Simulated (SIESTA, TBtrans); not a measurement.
# Transport through two Ir(111) faces with their outer planes 2.6 Å apart, first of a series, part 3 of 3

How does the conductance change along a series of junctions, the first being two Ir(111) faces with their outer planes 2.6 Å apart? The current runs along the third cell vector; the first and last atoms are layers of the leads.

SIESTA 5.4.2 and TBtrans 5.4.2; PBE, numerical atomic orbitals (DZP), PseudoDojo norm-conserving files converted to PSML; Green functions with half-infinite leads (the session's first sound run).

So far, conductance (G₀): step 4 (T(E) at 0 V, case gap 2.6 Å) 1.34; step 6 (another cell, case gap 3.1 Å) 0.944; step 8 (another cell, case gap 3.6 Å) 0.672.

## (10) Transmission at zero bias, case gap 4.1 Å

This step: PBE, numerical atomic orbitals (DZP), PseudoDojo norm-conserving files converted to PSML; Hamiltonian of the periodic cell between leads' self-energies (TBtrans 5.4.2).

The input, TBT.fdf:

```
TS.Voltage 0 eV
TBT.HS DEV.TSHS
%block TBT.k
  18 0 0 0.0
  0 18 0 0.0
  0 0 1 0.0
%endblock TBT.k
%block TBT.Contour.line
  from -1.02 eV to 1.02 eV
  delta 0.04 eV
  method mid-rule
%endblock TBT.Contour.line
TBT.T.Bulk true
TBT.DOS.Gf true
TBT.T.Eig 0
TBT.Elecs.Eta 0.0001 eV
%include DEV.fdf
```

On the command line:

```
$ OMP_NUM_THREADS=1 mpirun -n 4 tbtrans TBT.fdf > s3.tbt0.out
```

Output:

```text
[set-up: chosen lines alone; mixer, timer, moment and ruler lines and repeats of a warning are left out throughout]
                           *  WELCOME TO TBtrans  *
reinit: Reading from file TBT.fdf
reinit: System Label: DEV
tbt: Number of transport k-points = 164
tbt: Electronic temperature (reference)             =  300.0000 K
tbt: No applied bias
tbt:           >> Electrodes <<
tbt: >> Left
tbt:   Chemical shift                               =    0.000000 eV
tbt:   Electronic temperature                       =  300.000000 K
[...]
tbt:   Chemical shift                               =    0.000000 eV
tbt:   Electronic temperature                       =  300.000000 K
tbt:   Electrode self-energy imaginary Eta          =  0.1000E-03 eV
ts:              >> TBtrans contour <<
 Left principal cell is perfect!
 Right principal cell is perfect!
Region (6): [A]-device
  [ 4 -- 9 ]
  [ 1 -- 3 ]
  [ 4 -- 5 ]
  [ 10 -- 12 ]
  [ 8 -- 9 ]
Region (4): [TRI] device region
tbt: [memory] sum of electrode and sparse: 6.555 MB
tbt: Estimated file size of DEV.TBT.nc: 7.380 MB
[...]
Currents (ensure entire Fermi function window):
Left -> Right, V [V] / I [A]:  0.00000     V /  0.00000     A
Left -> Right, V [V] / P [W]:  0.00000     V /  0.00000     W
```

It took 89 s on 4 MPI ranks of Arm Neoverse N1, shared host; peak memory 0.23 GiB.

One spin. The transmission by energy, zero at the Fermi level:

energy (eV), transmission and a bar from the least value:
```
   -1.000      0.305 ################
   -0.920      0.322 ##################
   -0.880      0.356 ######################
   -0.800      0.334 ###################
   -0.720      0.329 ##################
   -0.640      0.340 ####################
   -0.600      0.338 ###################
   -0.520      0.357 ######################
   -0.440      0.364 #######################
   -0.360      0.428 ##############################
   -0.320      0.410 ############################
   -0.240      0.370 #######################
   -0.160      0.307 ################
   -0.120      0.299 ###############
   -0.040      0.321 #################
    0.000      0.333 ###################
    0.040      0.354 #####################
    0.120      0.367 #######################
    0.160      0.384 #########################
    0.240      0.337 ###################
    0.320      0.293 ##############
    0.360      0.273 ############
    0.440      0.284 #############
    0.520      0.268 ###########
    0.600      0.285 #############
    0.640      0.254 ##########
    0.720      0.247 #########
    0.800      0.245 #########
    0.880      0.204 ####
    0.920      0.190 ##
    1.000      0.171
```

The conductance is 0.337 G0, 0.25 times that of the case gap 2.6 Å. Per area that is a resistance of 0.00249 Ω µm², or 1.98 fΩ m² once the contact resistance of the lead's 1.650 channels (thermal mean) is taken off.

## (11) Self-consistent junction, 0 V, case gap 4.6 Å

This step: PBE, numerical atomic orbitals (DZP), PseudoDojo norm-conserving files converted to PSML; periodic run of the junction (SIESTA 5.4.2).

Changed here: gap 4.6 Å.

The input, DEV.fdf:

```
SystemLabel DEV
NumberOfAtoms 12
NumberOfSpecies 1
%block ChemicalSpeciesLabel
  1 77 Ir
%endblock ChemicalSpeciesLabel
LatticeConstant 1.0 Ang
%block LatticeVectors
  2.736503 0.000000 0.000000
  1.368252 2.369881 0.000000
  0.000000 0.000000 29.177801
%endblock LatticeVectors
AtomicCoordinatesFormat Ang
%block AtomicCoordinatesAndAtomicSpecies
  0.000000 0.000000 1.117173 1
  1.368252 0.789960 3.351518 1
  2.736503 1.579921 5.585864 1
  0.000000 0.000000 7.820209 1
  1.368252 0.789960 10.054555 1
  2.736503 1.579921 12.288900 1
  0.000000 0.000000 16.888900 1
  1.368252 0.789960 19.123246 1
  2.736503 1.579921 21.357592 1
  0.000000 0.000000 23.591937 1
  1.368252 0.789960 25.826283 1
  2.736503 1.579921 28.060628 1
%endblock AtomicCoordinatesAndAtomicSpecies
XC.Functional GGA
XC.Authors PBE
PAO.BasisSize DZP
PAO.EnergyShift 0.01 Ry
PAO.SplitNorm 0.15
Mesh.Cutoff 300 Ry
ElectronicTemperature 300 K
Spin non-polarized
MaxSCFIterations 200
SCF.MustConverge true
SCF.DM.Tolerance 0.0001
SCF.H.Tolerance 0.001 eV
SCF.Mixer.Method Pulay
SCF.Mixer.Weight 0.05
SCF.Mixer.History 10
WriteMullikenPop 1
%block kgrid.MonkhorstPack
  10 0 0 0.0
  0 10 0 0.0
  0 0 2 0.0
%endblock kgrid.MonkhorstPack
%block TS.Elecs
  Left
  Right
%endblock TS.Elecs
%block TS.Elec.Left
  HS ELEC.TSHS
  DM-init bulk
  chemical-potential Left
  semi-inf-direction -A3
  electrode-position 1
  bulk true
  Eta 0.0001 eV
  Out-of-core true
  tbt.Out-of-core false
%endblock TS.Elec.Left
%block TS.Elec.Right
  HS ELEC.TSHS
  DM-init bulk
  chemical-potential Right
  semi-inf-direction +A3
  electrode-position end -1
  bulk true
  Eta 0.0001 eV
  Out-of-core true
  tbt.Out-of-core false
%endblock TS.Elec.Right
%block TS.ChemPots
  Left
  Right
%endblock TS.ChemPots
%block TS.ChemPot.Left
  mu V/2
  contour.eq
    begin
      C-Left
      T-Left
    end
%endblock TS.ChemPot.Left
%block TS.Contour.C-Left
  part circle
  from -120.0 eV + V/2 to -10 kT + V/2
  points 40
  method g-legendre
%endblock TS.Contour.C-Left
%block TS.Contour.T-Left
  part tail
  from prev to inf
  points 10
  method g-fermi
%endblock TS.Contour.T-Left
%block TS.ChemPot.Right
  mu -V/2
  contour.eq
    begin
      C-Right
      T-Right
    end
%endblock TS.ChemPot.Right
%block TS.Contour.C-Right
  part circle
  from -120.0 eV - V/2 to -10 kT - V/2
  points 40
  method g-legendre
%endblock TS.Contour.C-Right
%block TS.Contour.T-Right
  part tail
  from prev to inf
  points 10
  method g-fermi
%endblock TS.Contour.T-Right
TS.Elecs.Neglect.Principal true
TS.Contours.Eq.Pole 2.5 eV
%block TS.Contours.nEq
  neq
%endblock TS.Contours.nEq
%block TS.Contour.nEq.neq
  part line
  from -|V|/2 - 5 kT to |V|/2 + 5 kT
  delta 0.02 eV
  method mid-rule
%endblock TS.Contour.nEq.neq
Diag.ParallelOverK true
SaveElectrostaticPotential true
DM.UseSaveDM true
SolutionMethod diagon
TS.HS.Save true
```

On the command line:

```
$ OMP_NUM_THREADS=1 mpirun -n 4 siesta DEV.fdf > s4.scf0.out
```

Output:

```text
[...]
initatomlists: Number of atoms, orbitals, and projectors:     12   228   384
siesta: k-grid: Number of k-points = 116
Attempting to read DM from file... Failed...
InitMesh: MESH = 30 x 30 x 320 = 288000
[...]
iscf     Eharris(eV)        E_KS(eV)     FreeEng(eV)     dDmax    Ef(eV) dHmax(eV)
[...]
scf:   25   -37586.871229   -37586.871228   -37586.899445  0.000074 -1.632919  0.001836
   scf:   26   -37586.871229   -37586.871229   -37586.899445  0.000046 -1.633016  0.001365
   scf:   27   -37586.871230   -37586.871229   -37586.899446  0.000021 -1.633027  0.001957
   scf:   28   -37586.871231   -37586.871230   -37586.899446  0.000055 -1.633199  0.000999
[...]
SCF Convergence by DM+H criterion
max |DM_out - DM_in|         :     0.0000545259
max |H_out - H_in|      (eV) :     0.0009989935
SCF cycle converged after 28 iterations
siesta:         Total =  -37586.871230
siesta:         Fermi =      -1.633199
Job completed
```

Wall time 1.9 min (4 MPI ranks); peak memory 0.86 GiB.

Counted from each run's Fermi level, the end layer's on-site energies lie 0.014 eV from those of the bulk electrode, a small step on average.

## (12) Transmission at zero bias, case gap 4.6 Å

This step: PBE, numerical atomic orbitals (DZP), PseudoDojo norm-conserving files converted to PSML; Hamiltonian of the periodic cell between leads' self-energies (TBtrans 5.4.2).

TBT.fdf is that of step 10.

On the command line:

```
$ OMP_NUM_THREADS=1 mpirun -n 4 tbtrans TBT.fdf > s4.tbt0.out
```

Output:

```text
[set-up: chosen lines alone; mixer, timer, moment and ruler lines and repeats of a warning are left out throughout]
                           *  WELCOME TO TBtrans  *
reinit: Reading from file TBT.fdf
reinit: System Label: DEV
tbt: Number of transport k-points = 164
tbt: Electronic temperature (reference)             =  300.0000 K
tbt: No applied bias
tbt:           >> Electrodes <<
tbt: >> Left
tbt:   Chemical shift                               =    0.000000 eV
tbt:   Electronic temperature                       =  300.000000 K
[...]
tbt:   Chemical shift                               =    0.000000 eV
tbt:   Electronic temperature                       =  300.000000 K
tbt:   Electrode self-energy imaginary Eta          =  0.1000E-03 eV
ts:              >> TBtrans contour <<
 Left principal cell is perfect!
 Right principal cell is perfect!
Region (6): [A]-device
  [ 4 -- 9 ]
  [ 1 -- 3 ]
  [ 4 -- 5 ]
  [ 10 -- 12 ]
  [ 8 -- 9 ]
Region (4): [TRI] device region
tbt: [memory] sum of electrode and sparse: 6.547 MB
tbt: Estimated file size of DEV.TBT.nc: 7.380 MB
[...]
Currents (ensure entire Fermi function window):
Left -> Right, V [V] / I [A]:  0.00000     V /  0.00000     A
Left -> Right, V [V] / P [W]:  0.00000     V /  0.00000     W
```

Run time: 89 s. Hardware: 4 MPI ranks; peak memory 0.23 GiB.

One spin. The transmission by energy, zero at the Fermi level:

energy (eV), transmission and a bar from the least value:
```
   -1.000      0.151 ###################
   -0.960      0.209 ##############################
   -0.920      0.138 ################
   -0.800      0.118 #############
   -0.720      0.131 ###############
   -0.680      0.132 ###############
   -0.600      0.089 #######
   -0.520      0.088 #######
   -0.440      0.086 ######
   -0.320      0.169 ######################
   -0.240      0.105 ##########
   -0.160      0.091 #######
   -0.040      0.086 ######
    0.000      0.086 ######
    0.040      0.093 ########
    0.080      0.109 ###########
    0.160      0.093 ########
    0.200      0.134 ################
    0.240      0.101 #########
    0.320      0.075 ####
    0.440      0.078 #####
    0.520      0.075 ####
    0.600      0.074 ####
    0.720      0.086 ######
    0.800      0.085 ######
    0.920      0.056 #
    1.000      0.053
```

The conductance is 0.0895 G0, 0.067 times that of the case gap 2.6 Å. Per area that is a resistance of 0.00935 Ω µm², or 8.84 fΩ m² once the contact resistance of the lead's 1.650 channels (thermal mean) is taken off.

## (13) Self-consistent junction, 0 V, case gap 5.2 Å

This step: PBE, numerical atomic orbitals (DZP), PseudoDojo norm-conserving files converted to PSML; periodic run of the junction (SIESTA 5.4.2).

Changed here: gap 5.2 Å.

Edit DEV.fdf of step 11 so:

```diff
@@ -10,3 +10,3 @@
   1.368252 2.369881 0.000000
-  0.000000 0.000000 29.177801
+  0.000000 0.000000 29.777801
 %endblock LatticeVectors
@@ -20,8 +20,8 @@
   2.736503 1.579921 12.288900 1
-  0.000000 0.000000 16.888900 1
-  1.368252 0.789960 19.123246 1
-  2.736503 1.579921 21.357592 1
-  0.000000 0.000000 23.591937 1
-  1.368252 0.789960 25.826283 1
-  2.736503 1.579921 28.060628 1
+  0.000000 0.000000 17.488900 1
+  1.368252 0.789960 19.723246 1
+  2.736503 1.579921 21.957592 1
+  0.000000 0.000000 24.191937 1
+  1.368252 0.789960 26.426283 1
+  2.736503 1.579921 28.660628 1
 %endblock AtomicCoordinatesAndAtomicSpecies
```

On the command line:

```
$ OMP_NUM_THREADS=1 mpirun -n 4 siesta DEV.fdf > s5.scf0.out
```

Output:

```text
[...]
initatomlists: Number of atoms, orbitals, and projectors:     12   228   384
siesta: k-grid: Number of k-points = 116
Attempting to read DM from file... Failed...
InitMesh: MESH = 30 x 30 x 320 = 288000
[...]
iscf     Eharris(eV)        E_KS(eV)     FreeEng(eV)     dDmax    Ef(eV) dHmax(eV)
[...]
scf:   27   -37586.772490   -37586.772489   -37586.803492  0.000103 -1.681108  0.002535
   scf:   28   -37586.772490   -37586.772490   -37586.803493  0.000069 -1.681279  0.001598
   scf:   29   -37586.772490   -37586.772490   -37586.803493  0.000016 -1.681314  0.001575
   scf:   30   -37586.772491   -37586.772490   -37586.803493  0.000028 -1.681414  0.000792
[...]
SCF Convergence by DM+H criterion
max |DM_out - DM_in|         :     0.0000281131
max |H_out - H_in|      (eV) :     0.0007917997
SCF cycle converged after 30 iterations
siesta:         Total =  -37586.772490
siesta:         Fermi =      -1.681414
Job completed
```

Elapsed: 2 min, on 4 MPI ranks; peak memory 0.86 GiB.

Counted from each run's Fermi level, the end layer's on-site energies lie 0.012 eV from those of the bulk electrode, a small step on average.

## (14) T(E) at 0 V, case gap 5.2 Å

This step: PBE, numerical atomic orbitals (DZP), PseudoDojo norm-conserving files converted to PSML; Hamiltonian of the periodic cell between leads' self-energies (TBtrans 5.4.2).

TBT.fdf is that of step 12.

On the command line:

```
$ OMP_NUM_THREADS=1 mpirun -n 4 tbtrans TBT.fdf > s5.tbt0.out
```

Output:

```text
[set-up: chosen lines alone; mixer, timer, moment and ruler lines and repeats of a warning are left out throughout]
                           *  WELCOME TO TBtrans  *
reinit: Reading from file TBT.fdf
reinit: System Label: DEV
tbt: Number of transport k-points = 164
tbt: Electronic temperature (reference)             =  300.0000 K
tbt: No applied bias
tbt:           >> Electrodes <<
tbt: >> Left
tbt:   Chemical shift                               =    0.000000 eV
tbt:   Electronic temperature                       =  300.000000 K
[...]
tbt:   Chemical shift                               =    0.000000 eV
tbt:   Electronic temperature                       =  300.000000 K
tbt:   Electrode self-energy imaginary Eta          =  0.1000E-03 eV
ts:              >> TBtrans contour <<
 Left principal cell is perfect!
 Right principal cell is perfect!
Region (6): [A]-device
  [ 4 -- 9 ]
  [ 1 -- 3 ]
  [ 4 -- 5 ]
  [ 10 -- 12 ]
  [ 8 -- 9 ]
Region (4): [TRI] device region
tbt: [memory] sum of electrode and sparse: 6.529 MB
tbt: Estimated file size of DEV.TBT.nc: 7.380 MB
[...]
Currents (ensure entire Fermi function window):
Left -> Right, V [V] / I [A]:  0.00000     V /  0.00000     A
Left -> Right, V [V] / P [W]:  0.00000     V /  0.00000     W
```

Run time: 90 s. Hardware: 4 MPI ranks; peak memory 0.24 GiB.

One spin. Transmission against energy, zero at the Fermi level:

energy (eV), transmission and a bar:
```
   -1.000     0.0523 ##############################
   -0.920     0.0166 ########
   -0.880     0.0110 #####
   -0.800     0.0070 ##
   -0.720     0.0059 ##
   -0.640     0.0070 ##
   -0.600     0.0146 #######
   -0.560     0.0218 ###########
   -0.520     0.0199 ##########
   -0.440     0.0217 ###########
   -0.360     0.0153 #######
   -0.320     0.0164 ########
   -0.240     0.0057 #
   -0.160     0.0041 
   -0.120     0.0037 
   -0.040     0.0037 
    0.000     0.0038 
    0.040     0.0041 
    0.120     0.0045 #
    0.160     0.0042 #
    0.240     0.0109 #####
    0.320     0.0038 
    0.360     0.0039 
    0.440     0.0042 #
    0.520     0.0042 #
    0.600     0.0042 
    0.640     0.0040 
    0.720     0.0055 #
    0.760     0.0065 ##
    0.800     0.0055 #
    0.880     0.0035 
    0.920     0.0034 
    1.000     0.0034
```

The conductance is 0.00395 G0, 0.0029 times that of the case gap 2.6 Å. Per area that is a resistance of 0.212 Ω µm².

## (15) The series together

The runs compared:

```csv
case,conductance (G₀)
gap 2.6 Å,1.341
gap 3.1 Å,0.9439
gap 3.6 Å,0.6723
gap 4.1 Å,0.3367
gap 4.6 Å,0.08951
gap 5.2 Å,0.003950
```

The runs together. Table of transmission by energy, zero at the Fermi level:

```csv
energy (eV),gap 2.6 Å,gap 3.1 Å,gap 3.6 Å,gap 4.1 Å,gap 4.6 Å,gap 5.2 Å
-1.000,1.11,0.554,0.440,0.305,0.151,0.0523
-0.840,1.15,0.682,0.530,0.343,0.131,0.00854
-0.720,1.15,0.724,0.503,0.329,0.131,0.00587
-0.560,1.25,0.829,0.666,0.339,0.0831,0.0218
-0.440,1.21,0.878,0.700,0.364,0.0856,0.0217
-0.400,1.25,0.870,0.696,0.412,0.100,0.0197
-0.280,1.22,0.793,0.618,0.402,0.154,0.0121
-0.160,1.21,0.798,0.581,0.307,0.0911,0.00405
0.000,1.36,0.949,0.674,0.333,0.0856,0.00378
0.160,1.45,1.03,0.677,0.384,0.0928,0.00423
0.280,1.43,0.946,0.617,0.320,0.0804,0.00400
0.440,1.51,0.914,0.576,0.284,0.0777,0.00421
0.480,1.51,0.940,0.556,0.269,0.0746,0.00414
0.560,1.45,0.909,0.582,0.260,0.0724,0.00409
0.640,1.49,0.904,0.542,0.254,0.0691,0.00396
0.720,1.42,0.873,0.487,0.247,0.0858,0.00555
0.840,1.22,0.772,0.450,0.236,0.0657,0.00388
1.000,0.942,0.620,0.349,0.171,0.0527,0.00337
```

## (16) The series

This step: conductance over a series of junctions (SIESTA post-processed).

The members are gathered to read the trend.

Table of conductance by gap:

```csv
gap (Å),"conductance (G0 = 2e²/h, a cell)"
2.60,1.34
3.10,0.944
3.60,0.672
4.10,0.337
4.60,0.0895
5.20,0.00395
```

## (17) Outcome

* conductance, gap 2.6 Å: 1.34 G₀
* conductance, gap 5.2 Å: 0.00395 G₀

What this shows: The conductance goes from 1.34 to 0.00395 G0 as the gap goes from 2.6 to 5.2 Å, falling at every step. Past the first member it decays as exp(−βx) with β = 2.53 per Å on average, but the local slope grows steadily, from 0.68 to 5.2. By hand from the second and last members: ln(0.944 / 0.00395) / (5.2 − 3.1) = 2.61. At the widest members the two faces are nearly out of reach of each other's confined orbitals, so the last points fall too fast. In the case gap 2.6 Å the junction passes 81 % of what the lead's channels allow. The geometry stands as built, unrelaxed; at zero bias the first case bears forces up to 1.7 eV/Å on atoms away from the electrode layers. In the case gap 4.6 Å T(E) doesn't run one way near the Fermi level; it lies from 0.085 to 0.11 within 0.08 eV. The transverse mesh and the energy step were not refined, so the conductance is not shown to be converged. Spin-orbit coupling is left out. Of the session's 22 records, 8 are not shown: repeated electrode runs and relaxations, cycles of the same form as earlier ones, some side tests of settings, or summaries that rest on unsound runs.

[Logs are printed without paths, hosts, clocks, repeated set-up lines and the standing remarks that a program may print on its own settings, such as how far it seeks lower states.]

[Hosts, paths, dates, database ids (printed as entryN), source tags and the programs' standing remarks are cut or masked in the printed files.]

[The hand estimate by Mott's formula is printed only where it lies within 25 % of the full integral.]
